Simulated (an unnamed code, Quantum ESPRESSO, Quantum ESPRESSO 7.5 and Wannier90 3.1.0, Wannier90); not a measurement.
**Ballistic channels from Wannier functions: straight Zr chain, spacing 2.60 Å**

Wanted: localised orbitals and the quantum conductance of this wire: straight Zr chain, spacing 2.60 Å.

Method: plane-wave DFT, PBE, GBRV ultrasoft pseudopotentials (cross-check by the unnamed code with PAW datasets), in Quantum ESPRESSO 7.5 and Wannier90 3.1.0.

## (1) The starting structure

The cell holds 1 atom: 1 Zr. Cell: a = 8.000 Å, b = 8.000 Å, c = 2.600 Å, α = 90.0°, β = 90.0°, γ = 90.0°. Vacuum lies along a and b. The structure's axis is c.

## (2) Ground state

scf.in reads:

```
&control
  prefix = 'scf'
  outdir = './out'
  pseudo_dir = './pseudo'
  calculation = 'scf'
  tprnfor = .true.
/
&system
  ibrav = 0
  nat = 1
  ntyp = 1
  ecutwfc = 34
  ecutrho = 170
  occupations = 'smearing'
  smearing = 'mv'
  degauss = 0.005
/
&electrons
  conv_thr = 1e-07
  mixing_beta = 0.4
  electron_maxstep = 120
  mixing_mode = 'local-TF'
/
ATOMIC_SPECIES
  Zr  91.2240  zr_pbe_v1.uspp.F.UPF
CELL_PARAMETERS angstrom
  8.00000000000000 0.00000000000000 0.00000000000000
  0.00000000000000 8.00000000000000 0.00000000000000
  0.00000000000000 0.00000000000000 2.60000000000000
ATOMIC_POSITIONS crystal
  Zr  0.000000000000 0.000000000000 0.000000000000
K_POINTS automatic
  1 1 28 0 0 0
```

Command:

```bash
$ OMP_NUM_THREADS=1 mpirun -n 2 pw.x -nk 2 -in scf.in > scf.out
```

Output:

```text
Program PWSCF v.7.5 starts
[citation notice left out]

     Parallel version (MPI & OpenMP), running on       2 processor cores
     Number of MPI processes:                 2
     Threads/MPI process:                     1

     MPI processes distributed on     1 nodes
[...]
Current dimensions of program PWSCF are:
     Max number of different atomic species (ntypx) = 10
     Max number of k-points (npk) =  40000
     Max angular momentum in pseudopotentials (lmaxx) =  4
     Message from routine setup:
     using ibrav=0 with symmetry is DISCOURAGED, use correct ibrav instead

     K-points division:     npool     =       2
     Subspace diagonalization in iterative solution of the eigenvalue problem:
     a serial algorithm will be used

     G-vector sticks info
     --------------------
     sticks:   dense  smooth     PW     G-vecs:    dense   smooth      PW
     Sum        3093    2469    761                42009    30103    5131

     Using Slab Decomposition

     bravais-lattice index     =            0
     lattice parameter (alat)  =      15.1178  a.u.
     unit-cell volume          =    1122.9229 (a.u.)^3
     number of atoms/cell      =            1
     number of atomic types    =            1
     number of electrons       =        12.00
     number of Kohn-Sham states=           10
     kinetic-energy cutoff     =      34.0000  Ry
     charge density cutoff     =     170.0000  Ry
     scf convergence threshold =      1.0E-07
     mixing beta               =       0.4000
     number of iterations used =            8  local-TF  mixing
     Exchange-correlation= SLA  PW   PBE  PBE
                           (   1   4   3   4   0   0   0)

     celldm(1)=  15.117809  celldm(2)=   0.000000  celldm(3)=   0.000000
     celldm(4)=   0.000000  celldm(5)=   0.000000  celldm(6)=   0.000000

     crystal axes: (cart. coord. in units of alat)
               a(1) = (   1.000000   0.000000   0.000000 )
               a(2) = (   0.000000   1.000000   0.000000 )
               a(3) = (   0.000000   0.000000   0.325000 )

     reciprocal axes: (cart. coord. in units 2 pi/alat)
               b(1) = (  1.000000  0.000000  0.000000 )
               b(2) = (  0.000000  1.000000  0.000000 )
               b(3) = (  0.000000  0.000000  3.076923 )

     PseudoPot. # 1 for Zr read from file:
     ./pseudo/zr_pbe_v1.uspp.F.UPF
     Pseudo is Ultrasoft + core correction, Zval = 12.0
     Generated by new atomic code, or converted to UPF format
     Using radial grid of  887 points,  6 beta functions with:
                l(1) =   0
                l(2) =   0
                l(3) =   1
                l(4) =   1
                l(5) =   2
                l(6) =   2
     Q(r) pseudized with  6 coefficients,  rinner =    1.200   1.200   1.200
                                                       1.200   1.200

     atomic species   valence    mass     pseudopotential
     Zr               12.00    91.22400     Zr( 1.00)

     16 Sym. Ops., with inversion, found

   Cartesian axes

     site n.     atom                  positions (alat units)
         1        Zr     tau(   1) = (   0.0000000   0.0000000   0.0000000  )

     number of k points=    15  Marzari-Vanderbilt smearing, width (Ry)=  0.0050
                       cart. coord. in units 2pi/alat
        k(    1) = (   0.0000000   0.0000000   0.0000000), wk =   0.0714286
        k(    2) = (   0.0000000   0.0000000   0.1098901), wk =   0.1428571
        k(    3) = (   0.0000000   0.0000000   0.2197802), wk =   0.1428571
        k(    4) = (   0.0000000   0.0000000   0.3296703), wk =   0.1428571
        k(    5) = (   0.0000000   0.0000000   0.4395604), wk =   0.1428571
        k(    6) = (   0.0000000   0.0000000   0.5494505), wk =   0.1428571
        k(    7) = (   0.0000000   0.0000000   0.6593407), wk =   0.1428571
        k(    8) = (   0.0000000   0.0000000   0.7692308), wk =   0.1428571
        k(    9) = (   0.0000000   0.0000000   0.8791209), wk =   0.1428571
        k(   10) = (   0.0000000   0.0000000   0.9890110), wk =   0.1428571
[...]
k(   15) = (   0.0000000   0.0000000  -1.5384615), wk =   0.0714286

     Dense  grid:    42009 G-vectors     FFT dimensions: (  64,  64,  24)

     Smooth grid:    30103 G-vectors     FFT dimensions: (  60,  60,  20)

     Estimated max dynamical RAM per process >      91.63 MB

     Estimated total dynamical RAM >     172.99 MB

     Check: negative core charge=   -0.000002

     Initial potential from superposition of free atoms

     starting charge      11.9979, renormalised to      12.0000

     negative rho (up, down):  6.323E-02 0.000E+00
     Starting wfcs are   13 randomized atomic wfcs

     total cpu time spent up to now is        0.9 secs

     per-process dynamical memory:    30.0 Mb

     Self-consistent Calculation

     iteration #  1     ecut=    34.00 Ry     beta= 0.40
     Davidson diagonalization with overlap
     ethr =  1.00E-02,  avg # of iterations =  2.0

     negative rho (up, down):  6.287E-02 0.000E+00

     total cpu time spent up to now is        2.0 secs

     total energy              =     -98.92015766 Ry
     estimated scf accuracy    <       0.25555225 Ry

     iteration #  2     ecut=    34.00 Ry     beta= 0.40
[...]
negative rho (up, down):  6.221E-02 0.000E+00

[...]
total energy              =     -98.84140426 Ry
     estimated scf accuracy    <       0.15375995 Ry

     iteration #  3     ecut=    34.00 Ry     beta= 0.40
[...]
negative rho (up, down):  6.206E-02 0.000E+00

[...]
total energy              =     -98.87158235 Ry
     estimated scf accuracy    <       0.03247822 Ry

     iteration #  4     ecut=    34.00 Ry     beta= 0.40
[...]
negative rho (up, down):  6.166E-02 0.000E+00

[...]
total energy              =     -98.88234699 Ry
     estimated scf accuracy    <       0.07571242 Ry

     iteration #  5     ecut=    34.00 Ry     beta= 0.40
[...]
negative rho (up, down):  6.174E-02 0.000E+00

[...]
total energy              =     -98.88753249 Ry
     estimated scf accuracy    <       0.02770843 Ry

     iteration #  6     ecut=    34.00 Ry     beta= 0.40
[...]
negative rho (up, down):  6.183E-02 0.000E+00

[...]
total energy              =     -98.89047993 Ry
     estimated scf accuracy    <       0.03691440 Ry

     iteration #  7     ecut=    34.00 Ry     beta= 0.40
[...]
negative rho (up, down):  6.145E-02 0.000E+00

[...]
total energy              =     -98.87314306 Ry
     estimated scf accuracy    <       0.04779610 Ry

     iteration #  8     ecut=    34.00 Ry     beta= 0.40
[...]
negative rho (up, down):  6.141E-02 0.000E+00

[...]
total energy              =     -98.87946541 Ry
     estimated scf accuracy    <       0.01445738 Ry

     iteration #  9     ecut=    34.00 Ry     beta= 0.40
[...]
negative rho (up, down):  6.116E-02 0.000E+00

[...]
total energy              =     -98.87937260 Ry
     estimated scf accuracy    <       0.01052718 Ry

     iteration # 10     ecut=    34.00 Ry     beta= 0.40
[...]
negative rho (up, down):  6.132E-02 0.000E+00

[...]
total energy              =     -98.87837958 Ry
     estimated scf accuracy    <       0.00656840 Ry

     iteration # 11     ecut=    34.00 Ry     beta= 0.40
[...]
negative rho (up, down):  6.136E-02 0.000E+00

[...]
total energy              =     -98.87777028 Ry
     estimated scf accuracy    <       0.00182537 Ry

     iteration # 12     ecut=    34.00 Ry     beta= 0.40
[...]
negative rho (up, down):  6.142E-02 0.000E+00

[...]
total energy              =     -98.87828913 Ry
     estimated scf accuracy    <       0.00057865 Ry

     iteration # 13     ecut=    34.00 Ry     beta= 0.40
[...]
negative rho (up, down):  6.143E-02 0.000E+00

[...]
total energy              =     -98.87826743 Ry
     estimated scf accuracy    <       0.00087759 Ry

     iteration # 14     ecut=    34.00 Ry     beta= 0.40
[...]
negative rho (up, down):  6.140E-02 0.000E+00

[...]
total energy              =     -98.87814935 Ry
     estimated scf accuracy    <       0.00035411 Ry

[...]
iteration # 18     ecut=    34.00 Ry     beta= 0.40
[...]
negative rho (up, down):  6.138E-02 0.000E+00

[...]
total energy              =     -98.87820560 Ry
     estimated scf accuracy    <       0.00001779 Ry

     iteration # 19     ecut=    34.00 Ry     beta= 0.40
[...]
negative rho (up, down):  6.136E-02 0.000E+00

[...]
total energy              =     -98.87821158 Ry
     estimated scf accuracy    <       0.00000579 Ry

     iteration # 20     ecut=    34.00 Ry     beta= 0.40
[...]
negative rho (up, down):  6.136E-02 0.000E+00

[...]
total energy              =     -98.87821217 Ry
     estimated scf accuracy    <       0.00002598 Ry

     iteration # 21     ecut=    34.00 Ry     beta= 0.40
[...]
negative rho (up, down):  6.141E-02 0.000E+00

[...]
total energy              =     -98.87820187 Ry
     estimated scf accuracy    <       0.00002283 Ry

     iteration # 22     ecut=    34.00 Ry     beta= 0.40
[...]
negative rho (up, down):  6.140E-02 0.000E+00

[...]
total energy              =     -98.87820550 Ry
     estimated scf accuracy    <       0.00000042 Ry

     iteration # 23     ecut=    34.00 Ry     beta= 0.40
[...]
negative rho (up, down):  6.140E-02 0.000E+00

[...]
total energy              =     -98.87820537 Ry
     estimated scf accuracy    <       0.00000074 Ry

     iteration # 24     ecut=    34.00 Ry     beta= 0.40
[...]
negative rho (up, down):  6.139E-02 0.000E+00

[...]
total energy              =     -98.87820524 Ry
     estimated scf accuracy    <       0.00000032 Ry

     iteration # 25     ecut=    34.00 Ry     beta= 0.40
[...]
negative rho (up, down):  6.139E-02 0.000E+00

[...]
End of self-consistent calculation

          k = 0.0000 0.0000 0.0000 (  3781 PWs)   bands (ev):

   -50.3469 -28.5419 -28.5419 -26.6075  -3.4785  -2.0120  -1.0049  -0.8608
     0.4841   0.4841

          k = 0.0000 0.0000 0.1099 (  3789 PWs)   bands (ev):

   -50.3419 -28.5376 -28.5376 -26.6458  -3.4004  -1.9727  -0.9859  -0.8424
     0.4742   0.4742

          k = 0.0000 0.0000 0.2198 (  3773 PWs)   bands (ev):

   -50.3271 -28.5249 -28.5249 -26.7578  -3.1753  -1.8495  -0.9295  -0.7876
     0.4368   0.4368

          k = 0.0000 0.0000 0.3297 (  3801 PWs)   bands (ev):

   -50.3033 -28.5044 -28.5044 -26.9350  -2.8332  -1.6235  -0.8369  -0.6977
     0.3491   0.3491

          k = 0.0000 0.0000 0.4396 (  3773 PWs)   bands (ev):

   -50.2714 -28.4770 -28.4770 -27.1651  -2.4286  -1.2587  -0.7100  -0.5745
     0.1817   0.1817

          k = 0.0000 0.0000 0.5495 (  3765 PWs)   bands (ev):

   -50.2328 -28.4440 -28.4440 -27.4329  -2.0206  -0.7202  -0.5519  -0.4211
    -0.0806  -0.0806

[...]
the Fermi energy is    -0.8783 ev

!    total energy              =     -98.87820530 Ry
     estimated scf accuracy    <       0.00000002 Ry
     smearing contrib. (-TS)   =      -0.00012590 Ry
     internal energy E=F+TS    =     -98.87807940 Ry

     The total energy is F=E-TS. E is the sum of the following terms:
     one-electron contribution =    -122.72604635 Ry
     hartree contribution      =      59.20363220 Ry
     xc contribution           =     -17.62214540 Ry
     ewald contribution        =     -17.73351985 Ry

     convergence has been achieved in  25 iterations

     negative rho (up, down):  6.139E-02 0.000E+00

     Forces acting on atoms (cartesian axes, Ry/au):

     atom    1 type  1   force =     0.00000000    0.00000000    0.00000000

     Total force =     0.000000     Total SCF correction =     0.000000

[...]
=------------------------------------------------------------------------------=
   JOB DONE.
=------------------------------------------------------------------------------=
```

Wall time 27 s (2 MPI ranks of Arm Neoverse N1, shared host); peak memory 0.24 GiB; 54 s of CPU time.

Read from the output:

```
free energy  : -1345.3065 eV
Fermi energy : -0.8783 eV
```

The program's own clock; routines nest. Time by routine:

```csv
routine,wall time (s),calls
PWSCF,26.71,1
electrons,25.58,1
c_bands,11.37,25
cegterg,10.62,200
fftw,9.28,11210
h_psi,9.23,575
vloc_psi,8.62,575
sum_band,5.69,25
mix_rho,3.9,25
newd,3.28,26
ffts,1.78,1597
v_of_rho,1.4,26
init_run,0.76,1
fft,0.72,347
```

The run needed 25 iterations to bring the estimated error under 1e-07 Ry.

## (3) Full uniform mesh without symmetry

Wannier90 needs the states on a whole uniform mesh, listed point by point, without symmetry.

nscf.in reads:

```
&control
  prefix = 'nscf'
  outdir = './out'
  pseudo_dir = './pseudo'
  calculation = 'nscf'
/
&system
  ibrav = 0
  nat = 1
  ntyp = 1
  ecutwfc = 34
  ecutrho = 170
  occupations = 'smearing'
  smearing = 'mv'
  degauss = 0.005
  nosym = .true.
  noinv = .true.
  nbnd = 21
/
&electrons
  conv_thr = 1e-09
  mixing_beta = 0.4
  electron_maxstep = 120
  mixing_mode = 'local-TF'
  diago_full_acc = .true.
/
ATOMIC_SPECIES
  Zr  91.2240  zr_pbe_v1.uspp.F.UPF
CELL_PARAMETERS angstrom
  8.00000000000000 0.00000000000000 0.00000000000000
  0.00000000000000 8.00000000000000 0.00000000000000
  0.00000000000000 0.00000000000000 2.60000000000000
ATOMIC_POSITIONS crystal
  Zr  0.000000000000 0.000000000000 0.000000000000
K_POINTS crystal
14
  0.0000000000 0.0000000000 0.0000000000 0.0714285714
  0.0000000000 0.0000000000 0.0714285714 0.0714285714
  0.0000000000 0.0000000000 0.1428571429 0.0714285714
  0.0000000000 0.0000000000 0.2142857143 0.0714285714
  0.0000000000 0.0000000000 0.2857142857 0.0714285714
  0.0000000000 0.0000000000 0.3571428571 0.0714285714
  0.0000000000 0.0000000000 0.4285714286 0.0714285714
  0.0000000000 0.0000000000 0.5000000000 0.0714285714
  0.0000000000 0.0000000000 0.5714285714 0.0714285714
  0.0000000000 0.0000000000 0.6428571429 0.0714285714
  0.0000000000 0.0000000000 0.7142857143 0.0714285714
  0.0000000000 0.0000000000 0.7857142857 0.0714285714
  0.0000000000 0.0000000000 0.8571428571 0.0714285714
  0.0000000000 0.0000000000 0.9285714286 0.0714285714
```

Command:

```bash
$ cp -r out/scf.save out/nscf.save
$ cp out/scf.xml out/nscf.xml
$ OMP_NUM_THREADS=1 mpirun -n 2 pw.x -nk 1 -in nscf.in > nscf.out
```

Output:

```text
[banner, memory and clock lines left out]
Program PWSCF v.7.5 starts
[citation notice left out]

[...]
bravais-lattice index     =            0
     lattice parameter (alat)  =      15.1178  a.u.
     unit-cell volume          =    1122.9229 (a.u.)^3
     number of atoms/cell      =            1
     number of atomic types    =            1
     number of electrons       =        12.00
     number of Kohn-Sham states=           21
     kinetic-energy cutoff     =      34.0000  Ry
     charge density cutoff     =     170.0000  Ry
     Exchange-correlation= SLA  PW   PBE  PBE
                           (   1   4   3   4   0   0   0)

[...]
PseudoPot. # 1 for Zr read from file:
     ./pseudo/zr_pbe_v1.uspp.F.UPF
     Pseudo is Ultrasoft + core correction, Zval = 12.0
     Generated by new atomic code, or converted to UPF format
     Using radial grid of  887 points,  6 beta functions with:
                l(1) =   0
                l(2) =   0
                l(3) =   1
                l(4) =   1
                l(5) =   2
                l(6) =   2
     Q(r) pseudized with  6 coefficients,  rinner =    1.200   1.200   1.200
                                                       1.200   1.200

     atomic species   valence    mass     pseudopotential
     Zr               12.00    91.22400     Zr( 1.00)

     No symmetry found

[...]
number of k points=    14  Marzari-Vanderbilt smearing, width (Ry)=  0.0050
[...]
Dense  grid:    42009 G-vectors     FFT dimensions: (  64,  64,  24)

     Smooth grid:    30103 G-vectors     FFT dimensions: (  60,  60,  20)

     Check: negative core charge=   -0.000002

     The potential is recalculated from file :
     ./out/nscf.save/charge-density

     negative rho (up, down):  6.139E-02 0.000E+00
     Starting wfcs are   13 randomized atomic wfcs +    8 random wfcs

     Band Structure Calculation
     Davidson diagonalization with overlap

     ethr =  8.33E-12,  avg # of iterations = 47.4

     End of band structure calculation

          k = 0.0000 0.0000 0.0000 (  3781 PWs)   bands (ev):

   -50.3443 -28.5396 -28.5396 -26.6049  -3.4768  -2.0106  -1.0034  -0.8593
     0.4847   0.4847   2.3135   3.2756   4.0997   4.0997   4.6174   4.6174
     5.3681   5.4419   8.1826   8.1826   9.9211

          k = 0.0000 0.0000 0.2198 (  3773 PWs)   bands (ev):

   -50.3246 -28.5226 -28.5226 -26.7552  -3.1737  -1.8480  -0.9281  -0.7861
     0.4375   0.4375   2.4222   3.3743   3.6974   3.6974   4.8568   4.8568
     5.4789   5.5309   8.4346   8.4346  10.0287

[...]
the Fermi energy is    -0.9239 ev
     (compare with:    -0.8783 eV, computed in scf)

[...]
```

Run time: 13 s. Hardware: 2 MPI ranks; peak memory 0.1 GiB.

Read from the output:

* Fermi energy: -0.9239 eV

The program's own clock; routines nest. Time by routine:

```csv
routine,wall time (s),calls
PWSCF,12.4,1
electrons,11.95,1
c_bands,11.95,1
cegterg,11.49,40
h_psi,8.64,718
vloc_psi,8.16,718
fftw,7.46,13704
cdiaghg,0.42,678
init_run,0.3,1
h_psi:calbec,0.24,718
calbec,0.24,718
add_vuspsi,0.21,718
s_psi,0.2,718
hinit0,0.12,1
```

[end of part 1 of 5]

[Logs are printed without paths, hosts, clocks, repeated set-up lines and the standing remarks that a program may print on its own settings, such as how far it seeks lower states.]

[Hosts, paths, dates, database ids (printed as entryN), source tags and the programs' standing remarks are cut or masked in the printed files.]

[Maps of the electrostatic potential energy from the unnamed code leave out the sawtooth potential of an applied field or a dipole correction, so their vacuum need not be flat; planar profiles and work functions include it.]
